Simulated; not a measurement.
# Li on Al(100): change of the work function, part 3 of 4

Aim: the work function of Al(100) at several coverages of Li (hollow site), and the dipole that each adsorbate carries.

Plane-wave DFT, PBE, built-in PAW.

So far, work function, upper face (eV): step 2 (the clean slab) 4.29; step 3 (37 atoms, coverage 0.111 ML, cell 3x3) 3.34.

### 4. Adsorbate added, k-mesh 6×6×1, coverage 0.25 ML

System of this step: Li/Al(100). The cell holds 17 atoms: 16 Al and 1 Li. Its edges and angles: a = 5.728 Å, b = 5.728 Å, c = 25.660 Å, α = 90.0°, β = 90.0°, γ = 90.0°. Vacuum lies along c.

Another coverage, to see how the dipoles act on each other as their distance changes.

The input, input.yaml:

```yaml
crystal:
  lattice:
    - [5.7275649276, 0.0, 0.0]
    - [0.0, 5.7275649276, 0.0]
    - [0.0, 0.0, 25.6597584361]
  atoms:
    - { symbol: Al, position: [0.25, 0.25, 0.350743754] }
    - { symbol: Al, position: [0.0, 0.0, 0.4296610986] }
    - { symbol: Al, position: [0.25, 0.25, 0.5079678506] }
    - { symbol: Al, position: [0.0, 0.0, 0.5879201973] }
    - { symbol: Al, position: [0.25, 0.75, 0.350743754] }
    - { symbol: Al, position: [0.0, 0.5, 0.4296610986] }
    - { symbol: Al, position: [0.25, 0.75, 0.5079678506] }
    - { symbol: Al, position: [0.0, 0.5, 0.5879201973] }
    - { symbol: Al, position: [0.75, 0.25, 0.350743754] }
    - { symbol: Al, position: [0.5, 0.0, 0.4296610986] }
    - { symbol: Al, position: [0.75, 0.25, 0.5079678506] }
    - { symbol: Al, position: [0.5, 0.0, 0.5879201973] }
    - { symbol: Al, position: [0.75, 0.75, 0.350743754] }
    - { symbol: Al, position: [0.5, 0.5, 0.4296610986] }
    - { symbol: Al, position: [0.75, 0.75, 0.5079678506] }
    - { symbol: Al, position: [0.5, 0.5, 0.5879201973] }
    - { symbol: Li, position: [0.25, 0.25, 0.649256246] }
kpoints:
  mp_grid: { grid: [6, 6, 1] }
hamiltonian:
  xc: pbe
scf:
  occupations: { method: fermi_dirac, width: 0.1 }
  convergence: { dr2_threshold: 1.0e-08 }
efield:
  axis: 3
  dipole_correction: true
  ramp_position: 0.97
  ramp_width: 0.06
relax:
  f_tol: 0.02
  max_steps: 60
  constraints: [{ sites: [0, 1, 4, 5, 8, 9, 12, 13] }]
output:
  dos: { projected: true, e_range: [-8, 4] }
  write_potential: true
  write_density: true
  volumetric_format: npy
  elf: true
```

Run with:

```console
$ dft run input.yaml --threads 2 --pin off --max-ram 4096MiB --backend cpu --events-out ev --progress --plain --runs-dir out
```

Numbers of over 12 decimals in the logs are rounded to 6 here.

Output:

```text
[...]
Crystal: 17 atoms, lattice volume = 841.768 Å³
Basis set: ecut = 420 eV, 16513 PW (Γ), exchange–correlation on 80×80×360 points (8 copies of the dense FFT grid, shifted against one another)
Bands: 43, of which v1, the nominal top of the filled ones, is band 26 counted from 1 (25 counted from 0)
Symmetry: 8 space group operations
[...]
k-points: 10 of 36
[...]
SCF iter   1: F=—  HF=-8801.254045 eV  |F-HF|=—  |Δ(HF+E_count)|=         —  Δρ=1.19e-3  dr2=1.26e-1  ethr=1.77e-3  p=0.203 e·Å  D=4.37e-2 V/Å  ΔV_dip=-1.12 eV  dr2_dipole=1.44e-2  V_vac-E_F(+/−)=3.06/4.18 eV  ⟨swp⟩=14.9  Hψ=2935  notcnv=0
[...]
SCF iter   7: F=-8801.254344 eV  HF=-8801.254344 eV  |F-HF|=6.56e-9  |Δ(HF+E_count)|=   1.28e-7  Δρ=4.42e-7  dr2=5.20e-9  ethr=1.96e-11  p=0.248 e·Å  D=5.32e-2 V/Å  ΔV_dip=-1.37 eV  dr2_dipole=3.59e-10  V_vac-E_F(+/−)=2.95/4.31 eV  ⟨swp⟩=19.1  Hψ=3160  notcnv=0
SCF 1 converged in 7 iterations: F = -8801.254344 eV  dr2 = 5.20e-9
[...]
relax step   1: F+E_penalty+E_count = -8801.25434394 eV  Δ(F+E_penalty+E_count) = +0.000e0 eV  max|allowed force component| = 8.791e-1 eV/Å  Δτ_max = 0.0000 Å  (7 SCF iters, accepted)
[...]
SCF iter   8: F=-8801.380039 eV  HF=-8801.380039 eV  |F-HF|=7.05e-9  |Δ(HF+E_count)|=   2.78e-8  Δρ=2.27e-7  dr2=1.53e-9  ethr=1.96e-11  p=0.317 e·Å  D=6.82e-2 V/Å  ΔV_dip=-1.75 eV  dr2_dipole=2.15e-11  V_vac-E_F(+/−)=2.56/4.31 eV  ⟨swp⟩=17.8  Hψ=2938  notcnv=0
SCF 2 converged in 8 iterations: F = -8801.380039 eV  dr2 = 1.53e-9
relax step   2: F+E_penalty+E_count = -8801.38003901 eV  Δ(F+E_penalty+E_count) = -1.257e-1 eV  max|allowed force component| = 1.237e-1 eV/Å  Δτ_max = 0.1982 Å  (8 SCF iters, accepted)
SCF iter   1: F=—  HF=-8801.383824 eV  |F-HF|=—  |Δ(HF+E_count)|=         —  Δρ=5.67e-4  dr2=2.40e-2  ethr=1.06e-3  p=0.317 e·Å  D=6.82e-2 V/Å  ΔV_dip=-1.75 eV  dr2_dipole=1.02e-2  V_vac-E_F(+/−)=2.54/4.30 eV  ⟨swp⟩=3.3  Hψ=1032  notcnv=0  defer=5
[...]
SCF iter   7: F=-8801.385210 eV  HF=-8801.385210 eV  |F-HF|=1.22e-8  |Δ(HF+E_count)|=   1.14e-7  Δρ=3.43e-7  dr2=1.46e-9  ethr=1.96e-11  p=0.343 e·Å  D=7.37e-2 V/Å  ΔV_dip=-1.89 eV  dr2_dipole=2.80e-12  V_vac-E_F(+/−)=2.41/4.30 eV  ⟨swp⟩=15.8  Hψ=3038  notcnv=0
SCF 3 converged in 7 iterations: F = -8801.385210 eV  dr2 = 1.46e-9
relax step   3: F+E_penalty+E_count = -8801.38520966 eV  Δ(F+E_penalty+E_count) = -5.171e-3 eV  max|allowed force component| = 5.002e-2 eV/Å  Δτ_max = 0.0910 Å  (7 SCF iters, accepted)
SCF iter   1: F=—  HF=-8801.385061 eV  |F-HF|=—  |Δ(HF+E_count)|=         —  Δρ=1.34e-4  dr2=1.52e-3  ethr=2.02e-5  p=0.343 e·Å  D=7.37e-2 V/Å  ΔV_dip=-1.89 eV  dr2_dipole=6.40e-4  V_vac-E_F(+/−)=2.42/4.31 eV  ⟨swp⟩=2.0  Hψ=872  notcnv=0  defer=2
[...]
SCF iter   6: F=-8801.385729 eV  HF=-8801.385729 eV  |F-HF|=2.29e-9  |Δ(HF+E_count)|=   3.73e-8  Δρ=2.20e-7  dr2=1.37e-9  ethr=1.96e-11  p=0.336 e·Å  D=7.23e-2 V/Å  ΔV_dip=-1.85 eV  dr2_dipole=1.96e-10  V_vac-E_F(+/−)=2.45/4.30 eV  ⟨swp⟩=9.9  Hψ=2562  notcnv=0
SCF 4 converged in 6 iterations: F = -8801.385729 eV  dr2 = 1.37e-9
relax step   4: F+E_penalty+E_count = -8801.38572949 eV  Δ(F+E_penalty+E_count) = -5.198e-4 eV  max|allowed force component| = 3.016e-3 eV/Å  Δτ_max = 0.0204 Å  (6 SCF iters, accepted)
[...]
the band table was solved once a step of the walk had ended and its energy, with any forces and stress, was formed, with the checks that follow a solve (2849 applications of the Hamiltonian). They found nothing against the state; the energy, forces and stress were not computed again (output.eigenvalues in the input reference)
SCF converged after 6 iterations
Free energy (F): -8801.385729 eV
[...]
Internal energy: -8801.148516 eV  (E = F + TS)
E sigma→0 (E₀):  -8801.267123 eV
Entropy (-TS):   -0.237214 eV (-13.954 meV/atom)
Fermi energy:    0.296094 eV
Dipole field:    D = 0.072290 V/Å  (p = 0.336287 e·Å, saw-weighted, corrected)
Work function:   Φ+ = 2.4488 eV   Φ− = 4.3037 eV
[...]
--- Forces (eV/Å), atoms counted from 1 ---
  atom   1  Al     0.00000000     0.00000000    -0.05332844
  atom   2  Al    -0.00094769    -0.00094769     0.07620084
  atom   3  Al    -0.00000000     0.00000000    -0.00214171
  atom   4  Al     0.00013614     0.00013614    -0.00097662
  atom   5  Al    -0.00000000     0.00000000    -0.07997531
  atom   6  Al    -0.00094769     0.00094769     0.07620084
  atom   7  Al    -0.00000000     0.00000000     0.00301565
  atom   8  Al     0.00013614    -0.00013614    -0.00097662
  atom   9  Al     0.00000000     0.00000000    -0.07997531
  atom  10  Al     0.00094769    -0.00094769     0.07620084
  atom  11  Al     0.00000000     0.00000000     0.00301565
  atom  12  Al    -0.00013614     0.00013614    -0.00097662
  atom  13  Al     0.00000000     0.00000000    -0.09136818
  atom  14  Al     0.00094769     0.00094769     0.07620084
  atom  15  Al     0.00000000     0.00000000     0.00015862
  atom  16  Al    -0.00013614    -0.00013614    -0.00097662
  atom  17  Li     0.00000000     0.00000000    -0.00030168
  max |Σ_I F_I| component: 3.83e-6 eV/Å
--- Band table (eV; the first three rows and the last of 10) ---
  k-point 0: bands = [... 22 lower, -0.8396, -0.8342, 0.0135, 0.0135, 0.1751, 0.2962, 0.5464, 0.5709, ... 13 higher]
  k-point 1: bands = [... 22 lower, -0.7534, 0.0611, 0.1926, 0.2089, 0.3046, 0.3516, 0.3557, 0.8035, ... 13 higher]
  k-point 2: bands = [... 22 lower, -0.7032, -0.6525, -0.0288, 0.4825, 0.6709, 0.8188, 1.3851, 1.7369, ... 13 higher]
  k-point 9: bands = [... 22 lower, 0.1237, 0.1237, 0.3112, 1.1322, 1.1322, 1.1506, 1.1833, 1.3244, ... 13 higher]
--- Relaxed structure (4 steps of the walk, 4 accepted, 0 SCFs on fresh bases) ---
  F+E_penalty+E_count = -8801.38572949 eV   max|allowed force component| = 3.016e-3 eV/Å
  atoms:
    - { symbol: Al, position: [0.25, 0.25, 0.350743754] }
    - { symbol: Al, position: [0.0, 0.0, 0.429661] }
    - { symbol: Al, position: [0.25, 0.25, 0.508183] }
    - { symbol: Al, position: [-0.00187509, -0.00187509, 0.587254] }
    - { symbol: Al, position: [0.25, 0.75, 0.350743754] }
    - { symbol: Al, position: [0.0, 0.5, 0.429661] }
    - { symbol: Al, position: [0.25, 0.75, 0.508234] }
    - { symbol: Al, position: [-0.00187509, 0.501875, 0.587254] }
    - { symbol: Al, position: [0.75, 0.25, 0.350743754] }
    - { symbol: Al, position: [0.5, 0.0, 0.429661] }
    - { symbol: Al, position: [0.75, 0.25, 0.508234] }
    - { symbol: Al, position: [0.501875, -0.00187509, 0.587254] }
    - { symbol: Al, position: [0.75, 0.75, 0.350743754] }
    - { symbol: Al, position: [0.5, 0.5, 0.429661] }
    - { symbol: Al, position: [0.75, 0.75, 0.507927] }
    - { symbol: Al, position: [0.501875, 0.501875, 0.587254] }
    - { symbol: Li, position: [0.25, 0.25, 0.659730] }
```

Elapsed: 80 s, on 2 threads of Intel Xeon Platinum 8259CL at 2.50GHz (Skylake/Cascade Lake), shared host; peak memory 1.1 GiB; 2.6 min of CPU time.

Step by step:

```
step  energy less that of the first step (eV)  largest force component (eV/Å)
   1                                   0.0000                          0.8791
   2                                  -0.1257                          0.1237
   3                                  -0.1309                          0.0500
   4                                  -0.1314                          0.0030
```

The run keeps the 8 symmetry operations that it works with, so distortions that break them were not tested.

The atoms that moved most (Å):

```
atom      dx      dy      dz  length
Li17   0.000   0.000   0.269   0.269
 Al4  -0.011  -0.011  -0.017   0.023
 Al8  -0.011   0.011  -0.017   0.023
Al12   0.011  -0.011  -0.017   0.023
Al16   0.011   0.011  -0.017   0.023
 Al7   0.000   0.000   0.007   0.007
Al11   0.000   0.000   0.007   0.007
 Al3   0.000   0.000   0.006   0.006
```

The relaxed structure:

```xyz
17
Lattice="5.7276 0.0000 0.0000 0.0000 5.7276 0.0000 0.0000 0.0000 25.6598" Properties=species:S:1:pos:R:3
Al    1.4319    1.4319    9.0000
Al    0.0000    0.0000   11.0250
Al    1.4319    1.4319   13.0399
Al   -0.0107   -0.0107   15.0688
Al    1.4319    4.2957    9.0000
Al    0.0000    2.8638   11.0250
Al    1.4319    4.2957   13.0412
Al   -0.0107    2.8745   15.0688
Al    4.2957    1.4319    9.0000
Al    2.8638    0.0000   11.0250
Al    4.2957    1.4319   13.0412
Al    2.8745   -0.0107   15.0688
Al    4.2957    4.2957    9.0000
Al    2.8638    2.8638   11.0250
Al    4.2957    4.2957   13.0333
Al    2.8745    2.8745   15.0688
Li    1.4319    1.4319   16.9285
```

This step gave:

* energy at zero smearing: -8801.2671 eV
* work function, upper face: 2.449 eV
* work function, lower face: 4.304 eV
* dipole along the normal: 0.3363 e·Å
* step between the vacuum levels: -1.855 eV

The density of states has structure finer than the step of the table below, so its rows give means over 0.5 eV, whole bins alone (the curve runs from -8 to 1.98 eV). Peaks (eV: height): -6.05: 15.0, -1.05: 12.7, 0.42: 13.7, 0.57: 14.9, 0.84: 14.0, 1.26: 11.7, 1.53: 12.5.

Density of states against energy, zero at the Fermi level; means over each step:

energy (eV), density of states (states/eV a cell) and a bar from the least value:
```
     -7.5        3.0 
     -7.0        3.7 ###
     -6.5        4.0 #####
     -6.0        5.7 #############
     -5.5        3.1 #
     -5.0        4.1 ######
     -4.5        5.8 #############
     -4.0        5.9 ##############
     -3.5        3.9 ####
     -3.0        8.5 ###########################
     -2.5        5.6 ############
     -2.0        7.0 ###################
     -1.5        6.8 ##################
     -1.0        7.9 ########################
     -0.5        8.2 #########################
      0.0        5.5 ############
      0.5        8.5 ###########################
      1.0        8.5 ##########################
      1.5        9.2 ##############################
```

Projected DOS per atom over height of the atomic layer and energy from the Fermi level. Layers: Al4 Al4 Al4 Al4 Li from below.

Ten even steps from '0' (0.01 states/eV) to '9' (0.65 states/eV), each cell a mean:
```
54559
78879
84498
95590
53450
77680
86690
84480
74470
65570
66660
54460
54450
55550
55550
33330
23320
46540
34430
23320
24320
22220
```
Columns: height of the atomic layer (Å) from 9 to 16.9; rows upwards: energy from the Fermi level (eV) from -7.96 to 1.95.

Valence density in the ca plane at fractional y = 0.250, with atoms of Al and Li within 0.2 Å of it. It is the smooth field of the valence electrons, not physical close to the nuclei.

Ten steps, logarithmic in the rise over the least value, from '0' (0.0 e/Å³) to '9' (4.9 e/Å³), each cell a mean:
```
23333333333333333333332110000000000000000000
23333333333333333333222110000000000000000000
22222332223332223322221100000000000000000000
22212332223332123322211100000000000000000000
22222332223332223322221100000000000000000000
23333333333333333333222110000000000000000000
23333333333333333333332110000000000000000000
23333333333333333333332211000000000000000000
23333333333333333333332211000000000000000000
23223333233333233332222255200000000000000000
22222332223332123322222599600000000000000000
22222332223332123322222599600000000000000000
23223333233333233332222255200000000000000000
23333333333333333333332211000000000000000000
23333333333333333333332211000000000000000000
```
Columns run along c (16.0 Å, from fractional 0.31 to 0.94 of the cell), rows up along a (5.7 Å). Atoms in or near the plane, at fractional coordinates: Al at (0.35, 0.25), Al at (0.51, 0.25), Al at (0.35, 0.75), Al at (0.51, 0.75), Li at (0.66, 0.25).

ELF in the ca plane at fractional y = 0.250, with atoms of Al and Li within 0.2 Å of it. It is the smooth field of the valence electrons, not physical close to the nuclei.

Values in units of 1e-1, 8 rows by 16 columns, each cell a mean:
```
7.4 6.2 5.6 5.2 5.9 5.7 5.6 5.6 5.1 2.5 0.5 0.0 0.0 0.0 0.0 0.0
5.0 2.4 4.0 3.3 3.5 1.8 4.4 2.4 1.7 0.7 0.1 0.0 0.0 0.0 0.0 0.0
5.7 3.0 4.4 3.7 4.2 2.5 4.7 3.1 2.4 1.0 0.2 0.0 0.0 0.0 0.0 0.0
7.4 6.7 5.9 5.6 5.9 6.2 5.7 6.4 5.9 2.9 0.6 0.1 0.0 0.0 0.0 0.0
7.5 6.3 5.6 5.2 5.9 5.8 5.5 6.0 4.3 0.9 0.3 0.0 0.0 0.0 0.0 0.0
5.0 2.4 3.9 3.3 3.4 1.8 4.2 2.7 2.8 6.0 0.0 0.0 0.0 0.0 0.0 0.0
5.8 3.1 4.4 3.8 4.2 2.5 4.6 3.5 2.4 3.9 0.1 0.0 0.0 0.0 0.0 0.0
7.4 6.7 5.8 5.6 5.9 6.2 5.7 6.6 5.5 1.6 0.4 0.1 0.0 0.0 0.0 0.0
```
Columns run along c (16.0 Å, from fractional 0.31 to 0.94 of the cell), rows up along a (5.7 Å). Atoms in or near the plane, at fractional coordinates: Al at (0.35, 0.25), Al at (0.51, 0.25), Al at (0.35, 0.75), Al at (0.51, 0.75), Li at (0.66, 0.25).

Electrostatic potential energy in the ca plane at fractional y = 0.250, with atoms of Al and Li within 0.2 Å of it. With pseudopotentials it is smooth inside the atoms' cores, unlike the true potential.

Ten even steps from '0' (-18 eV) to '9' (4 eV), each cell a mean:
```
87667888788876678888889999999999999999999999
73112688888741126888899999999999999999999999
40220378998511312789999999999999999999999999
30451178998504621689999999999999999999999999
40220378998511312789999999999999999999999999
74113688888742126888899999999999999999999999
87667888788876678888889999999999999999999999
98778888778887788888889998899999999999999999
86435788888864357888888877788999999999999999
61001478888620104789998521478899999999999999
30341278998503521689997200067899999999999999
30441278998503521689997200067899999999999999
61000478888620104789998622478899999999999999
86435788888864357888888877788999999999999999
98778888778887788888889998899999999999999999
```
Columns run along c (16.0 Å, from fractional 0.31 to 0.94 of the cell; values clipped at the 3rd and 97th percentile), rows up along a (5.7 Å). Atoms in or near the plane, at fractional coordinates: Al at (0.35, 0.25), Al at (0.51, 0.25), Al at (0.35, 0.75), Al at (0.51, 0.75), Li at (0.66, 0.25).

The relaxation took 4 steps and lowered the energy by 0.13 eV; the largest force on the free atoms ends at 0.0030 eV/Å.

By hand: a sheet of dipoles makes a step −p/(ε₀A) in the electron's potential. With e/ε₀ = 180.95 V·Å, p = 0.3363 e·Å and A = 32.80 Å², that is −180.95 × (0.3363) / 32.80 = -1.855 eV, and the two vacuum levels of the run differ by -1.855 eV.

The covered face has 2.45 eV, -1.84 eV against the clean one; the bare back face has moved by +0.00 eV, a measure of how thin the slab is.

### 5. Adsorbate added, k-mesh 6×6×1, coverage 0.5 ML

System of this step: Li/Al(100). The cell holds 18 atoms: 16 Al and 2 Li. Its edges and angles: a = 5.728 Å, b = 5.728 Å, c = 25.660 Å, α = 90.0°, β = 90.0°, γ = 90.0°. Vacuum lies along c.

Another coverage, to see how the dipoles act on each other as their distance changes.

input.yaml: that of step 4 with these lines changed.

```diff
@@ -23,2 +23,3 @@
     - { symbol: Li, position: [0.25, 0.25, 0.649256246] }
+    - { symbol: Li, position: [0.75, 0.75, 0.649256246] }
 kpoints:
```

Output:

```text
[...]
Crystal: 18 atoms, lattice volume = 841.768 Å³
Basis set: ecut = 420 eV, 16513 PW (Γ), exchange–correlation on 80×80×360 points (8 copies of the dense FFT grid, shifted against one another)
Bands: 45, of which v1, the nominal top of the filled ones, is band 27 counted from 1 (26 counted from 0)
Symmetry: 16 space group operations
[...]
- { symbol: Al, position: [0.25, 0.75, 0.508205] }
    - { symbol: Al, position: [0, 0.5, 0.586723] }
[...]
- { symbol: Al, position: [0.75, 0.75, 0.350743754] }
    - { symbol: Al, position: [0.5, 0.5, 0.429661] }
    - { symbol: Al, position: [0.75, 0.75, 0.507875] }
    - { symbol: Al, position: [0.5, 0.5, 0.586723] }
    - { symbol: Li, position: [0.25, 0.25, 0.660684] }
    - { symbol: Li, position: [0.75, 0.75, 0.660684] }
[key lines of the parts left out:]
SCF converged after 9 iterations
Free energy (F): -9006.370893 eV
Fermi energy:    0.514119 eV
Dipole field:    D = 0.082653 V/Å  (p = 0.384492 e·Å, saw-weighted, corrected)
Work function:   Φ+ = 2.1702 eV   Φ− = 4.2911 eV
```

It took 70 s on 2 threads; peak memory 1.1 GiB.

Relaxation path:

```
step  energy less that of the first step (eV)  largest force component (eV/Å)
   1                                   0.0000                          0.8248
   2                                  -0.2338                          0.1244
   3                                  -0.2437                          0.0188
```

The run keeps the 16 symmetry operations that it works with, so distortions that break them were not tested.

The atoms that moved most (Å):

```
atom     dx     dy      dz  length
Li18  0.000  0.000   0.293   0.293
Li17  0.000  0.000   0.293   0.293
 Al4  0.000  0.000  -0.031   0.031
 Al8  0.000  0.000  -0.031   0.031
Al16  0.000  0.000  -0.031   0.031
Al12  0.000  0.000  -0.031   0.031
 Al7  0.000  0.000   0.006   0.006
Al11  0.000  0.000   0.006   0.006
```

Final coordinates:

```xyz
18
Lattice="5.7276 0.0000 0.0000 0.0000 5.7276 0.0000 0.0000 0.0000 25.6598" Properties=species:S:1:pos:R:3
Al    1.4319    1.4319    9.0000
Al    0.0000    0.0000   11.0250
Al    1.4319    1.4319   13.0320
Al    0.0000    0.0000   15.0552
Al    1.4319    4.2957    9.0000
Al    0.0000    2.8638   11.0250
Al    1.4319    4.2957   13.0404
Al    0.0000    2.8638   15.0552
Al    4.2957    1.4319    9.0000
Al    2.8638    0.0000   11.0250
Al    4.2957    1.4319   13.0404
Al    2.8638    0.0000   15.0552
Al    4.2957    4.2957    9.0000
Al    2.8638    2.8638   11.0250
Al    4.2957    4.2957   13.0320
Al    2.8638    2.8638   15.0552
Li    1.4319    1.4319   16.9530
Li    4.2957    4.2957   16.9530
```

[end of part 3 of 4]

[Logs are printed without paths, hosts, clocks, repeated set-up lines and the standing remarks that a program may print on its own settings, such as how far it seeks lower states.]

[Hosts, paths, dates, database ids (printed as entryN), source tags and the programs' standing remarks are cut or masked in the printed files.]

[Maps of the electrostatic potential energy from the program leave out the sawtooth potential of an applied field or a dipole correction, so their vacuum need not be flat; planar profiles and work functions include it.]

[The density of states shown here was stored with 400 of the rows of the run's finer table, so its peaks can read low, often by over a quarter, or be missed, and its means over a window can be off by a tenth or more.]
